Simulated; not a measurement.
# Magnetic state of Pd/1 ML Cr on Pd(111), fcc site, 2 substrate layers from several starts, part 2 of 2

A self-consistent run ends on one state, which hangs on the start. Several orders of Pd/1 ML Cr on Pd(111), fcc site, 2 substrate layers are therefore started and their energies compared.

Plane-wave spin-polarised DFT; first run at PBE; each input names its own settings.

So far: The structure; Coarse relaxation; Relaxation.

In doubt: couplings from runs with rigid moments are approximate, which bears on exchange couplings and what follows from them.

### Step 4. Run 1 (ferro +)

Level of this step: PBE; plane-wave spin-polarised DFT, collinear, PAW, self-consistent single point; PAW set soft_1.

The first start has every moment pointing the same way.

Input file input.yaml:

```yaml
crystal:
  lattice:
    - [2.75276691, -2.9e-07, 0.0]
    - [-1.37638321, 2.38396622, 0.0]
    - [0.0, 0.0, 20.504602]
  atoms:
    - { symbol: Pd, position: [0.0, 0.0, 0.34007742] }
    - { symbol: Pd, position: [0.66666667, 0.33333333, 0.45458306] }
    - { symbol: Cr, position: [0.33333333, 0.66666667, 0.55478882], spin: 2.5 }
    - { symbol: Pd, position: [0.0, 0.0, 0.65636071] }
magnetization:
  spin_polarized: true
kpoints:
  mp_grid: { grid: [14, 14, 1] }
hamiltonian:
  xc: pbe
  pseudopotentials: { kind: paw, paw: { folder: soft_1 } }
scf:
  occupations: { method: fermi_dirac, width: 0.15 }
  lower_state_search: "off"
checkpoint:
  write: ground.run
  compress: false
  write_wavefunctions: false
  write_every: 100000
```

Command:

```sh
$ dft run input.yaml --threads 4 --pin off --max-ram 8192MiB --backend cpu --events-out ev --progress --plain --runs-dir out
```

Numbers of over 12 decimals in the logs are rounded to 6 here.

The program printed:

```text
[...]
Crystal: 4 atoms, lattice volume = 134.562 Å³
Basis set: ecut = 420 eV, 2619 PW (Γ)
Bands: 44, of which v1, the nominal top of the filled ones, is band 34 counted from 1 (33 counted from 0)
Symmetry: 6 space group operations
[...]
k-points: 24 of 196 (time reversal used)
[...]
Starting moments: Σ|m| = 2.5 μB on 1 of 4 sites
[...]
SCF iter   1: F=—  HF=-24301.588466 eV  |F-HF|=—  |Δ(HF+E_count)|=         —  Δρ=8.59e-2 (↑7.25e-2 ↓8.59e-2)  dr2=1.08e2  dr2_m=5.13e-1  M=1.936 μB ∫|m|=2.196 μB  β_m=0.30  ethr=3.10e-3  ⟨swp⟩=9.1  Hψ=9220  notcnv=0
[...]
SCF iter  30: F=-24295.520727 eV  HF=-24295.520727 eV  |F-HF|=1.25e-8  |Δ(HF+E_count)|=   6.51e-8  Δρ=1.60e-6 (↑1.60e-6 ↓1.28e-6)  dr2=1.43e-8  dr2_m=1.72e-9  M=1.450 μB ∫|m|=1.614 μB  ethr=1.47e-10  ⟨swp⟩=3.0  Hψ=4627  notcnv=0
SCF 1 converged in 30 iterations: F = -24295.520727 eV  dr2 = 1.43e-8
[...]
SCF converged after 30 iterations
Magnetization: 1.4497 μB (34.7249 up, 33.2751 down)
Absolute magnetization: 1.6229 μB (∫|ρ↑−ρ↓|, with the PAW one-centre terms)
[...]
Per-site moments (μB) at R_I (Å): [(-0.048773, 1.135516), (0.043108, 1.071517), (1.252427, 1.071517), (0.094676, 1.080680)]
Free energy (F): -24295.520727 eV
[...]
Internal energy: -24295.135409 eV  (E = F + TS)
E sigma→0 (E₀):  -24295.328068 eV
Entropy (-TS):   -0.385318 eV (-96.329 meV/atom)
Fermi energy:    5.428169 eV
[...]
```

Wall time 11 s (4 threads of Intel Xeon Platinum 8488C (Sapphire Rapids), shared host); peak memory 0.58 GiB.

Reading the cycles: dr2 is the Hartree energy of the density residual (eV), the measure of convergence; HF is the Harris–Foulkes estimate of the energy, which meets the free energy F at convergence.

Site moment by atom:

```
atom  site moment (μB)
 Pd1             -0.05
 Pd2              0.04
 Cr3              1.25
 Pd4              0.09
```

The run ends ferromagnetic, with moments up to 1.25 μB.

### Step 5. Run 2 (antiferro q=(0,1/2,0) +−)

Wavevectors q are in fractions of the reciprocal vectors of the first cell as typed.

Now an order with opposed moments, at the same cutoff and smearing.

The cell is doubled to 8 atoms to hold this order.

input.yaml, the sections that differ from step 4:

```yaml
crystal:
  lattice:
    - [2.75276691, -2.9e-07, 0.0]
    - [-2.75276642, 4.76793244, 0.0]
    - [0.0, 0.0, 20.504602]
  atoms:
    - { symbol: Pd, position: [0.0, 0.0, 0.34007742] }
    - { symbol: Pd, position: [0.0, 0.5, 0.34007742] }
    - { symbol: Pd, position: [0.66666667, 0.166666665, 0.45458306] }
    - { symbol: Pd, position: [0.66666667, 0.666666665, 0.45458306] }
    - { symbol: Cr, position: [0.33333333, 0.333333335, 0.55478882], spin: 2.5 }
    - { symbol: Cr, position: [0.33333333, 0.833333335, 0.55478882], spin: -2.5 }
    - { symbol: Pd, position: [0.0, 0.0, 0.65636071] }
    - { symbol: Pd, position: [0.0, 0.5, 0.65636071] }
kpoints:
  mp_grid: { grid: [14, 7, 1] }
# magnetization, hamiltonian, scf, checkpoint: as in step 4
```

The program printed:

```text
[...]
Crystal: 8 atoms, lattice volume = 269.123 Å³
Basis set: ecut = 420 eV, 5239 PW (Γ)
Bands: 87, of which v1, the nominal top of the filled ones, is band 68 counted from 1 (67 counted from 0)
Symmetry: 2 space group operations
[...]
k-points: 32 of 98 (time reversal used)
[...]
Starting moments: Σ|m| = 5 μB on 2 of 8 sites
Starting magnetic order: antiferromagnet; a translation exchanges its spin sublattices: spin-degenerate at every k-point
[...]
SCF iter   1: F=—  HF=-48603.365414 eV  |F-HF|=—  |Δ(HF+E_count)|=         —  Δρ=7.62e-2 (↑7.62e-2 ↓7.62e-2)  dr2=1.88e2  dr2_m=9.31e-1  M=0.000 μB ∫|m|=4.367 μB  β_m=0.30  ethr=3.10e-3  ⟨swp⟩=6.7  Hψ=11243  notcnv=0  defer=30
[...]
SCF iter  15: F=-48591.519353 eV  HF=-48591.519353 eV  |F-HF|=4.69e-8  |Δ(HF+E_count)|=   9.44e-9  Δρ=2.15e-6 (↑2.15e-6 ↓2.15e-6)  dr2=5.52e-8  dr2_m=6.53e-9  M=0.000 μB ∫|m|=6.037 μB  ethr=7.35e-11  ⟨swp⟩=2.8  Hψ=5857  notcnv=0
SCF 1 converged in 15 iterations: F = -48591.519353 eV  dr2 = 5.52e-8
[...]
SCF converged after 15 iterations
Magnetization: 0.0000 μB (68.0000 up, 68.0000 down)
Absolute magnetization: 6.0879 μB (∫|ρ↑−ρ↓|, with the PAW one-centre terms)
[...]
Per-site moments (μB) at R_I (Å): [(-0.071506, 1.135516), (0.071506, 1.135516), (0.00140753, 1.071517), (-0.00140753, 1.071517), (2.543885, 1.071517), (-2.543885, 1.071517), (-0.040391, 1.080680), (0.040391, 1.080680)]
Free energy (F): -48591.519353 eV
[...]
Internal energy: -48590.868134 eV  (E = F + TS)
E sigma→0 (E₀):  -48591.193744 eV
Entropy (-TS):   -0.651219 eV (-81.402 meV/atom)
Fermi energy:    5.421971 eV
[...]
```

It took 14 s on 4 threads; peak memory 1.3 GiB.

Site moment by atom:

```
atom  site moment (μB)
 Pd1             -0.07
 Pd2              0.07
 Pd3              0.00
 Pd4              0.00
 Cr5              2.54
 Cr6             -2.54
 Pd7             -0.04
 Pd8              0.04
```

The run ends antiferromagnetic, with moments up to 2.54 μB, 59.7 meV an atom below the first run in free energy.

### Step 6. The states side by side

Lowest of the starts tried; no proof of the ground state. Ranking, by row:

```
             typed order        final state  order kept  energy over the lowest (meV an atom)  energy (meV a magnetic atom)  largest moment (μB)  net moment (μB a cell)  atoms
antiferro q=(0,1/2,0) +-  antiferromagnetic         yes                                     0                             0                2.544                       0      8
                 ferro +      ferromagnetic         yes                                 59.74                         238.9                1.252                    1.45      4
```

### Step 7. What came out

| Item | Value |
| --- | --- |
| lowest state found | antiferromagnetic (typed antiferro q=(0,1/2,0) +−) |
| largest site moment in that state | 2.54 μB |
| net moment a cell in that state | 0 μB |
| next state | ferromagnetic, 239 meV a magnetic atom higher |

What this shows: Of the runs that finished, the antiferromagnetic state from the start «antiferro q=(0,1/2,0) +−» lies lowest, with moments up to 2.54 μB, 239 meV a magnetic atom below the next, a ferromagnetic state. A coupling run on the lowest state with moments reads a negative rotation (-30 meV a cell at q = (0.27, -0.27, 0.00) of its cell, a point of a coarse mesh), so another order, collinear or not, may lie lower; for orders in the ranking the self-consistent energies outweigh this reading.

To bear in mind: Only free energies at a smearing of 0.15 eV are compared; with states at the Fermi level the differences shift at zero width. Only the starts of this study were tried; further patterns, canted and longer-period orders are not in the ranking. The program's own search for lower states was off in the run that this rests on.

[Logs and program files are shortened in this print: banners, set-up blocks, solver, clock and traceback lines can be left out without a mark of their own.]

[Logs are printed without paths, hosts, clocks, repeated set-up lines and the standing remarks that a program may print on its own settings, such as how far it seeks lower states.]

[Hosts, paths, dates, database ids (printed as entryN), source tags and the programs' standing remarks are cut or masked in the printed files.]

[Where a cell is said to come from a database of computed structures, the database is the Materials Project.]
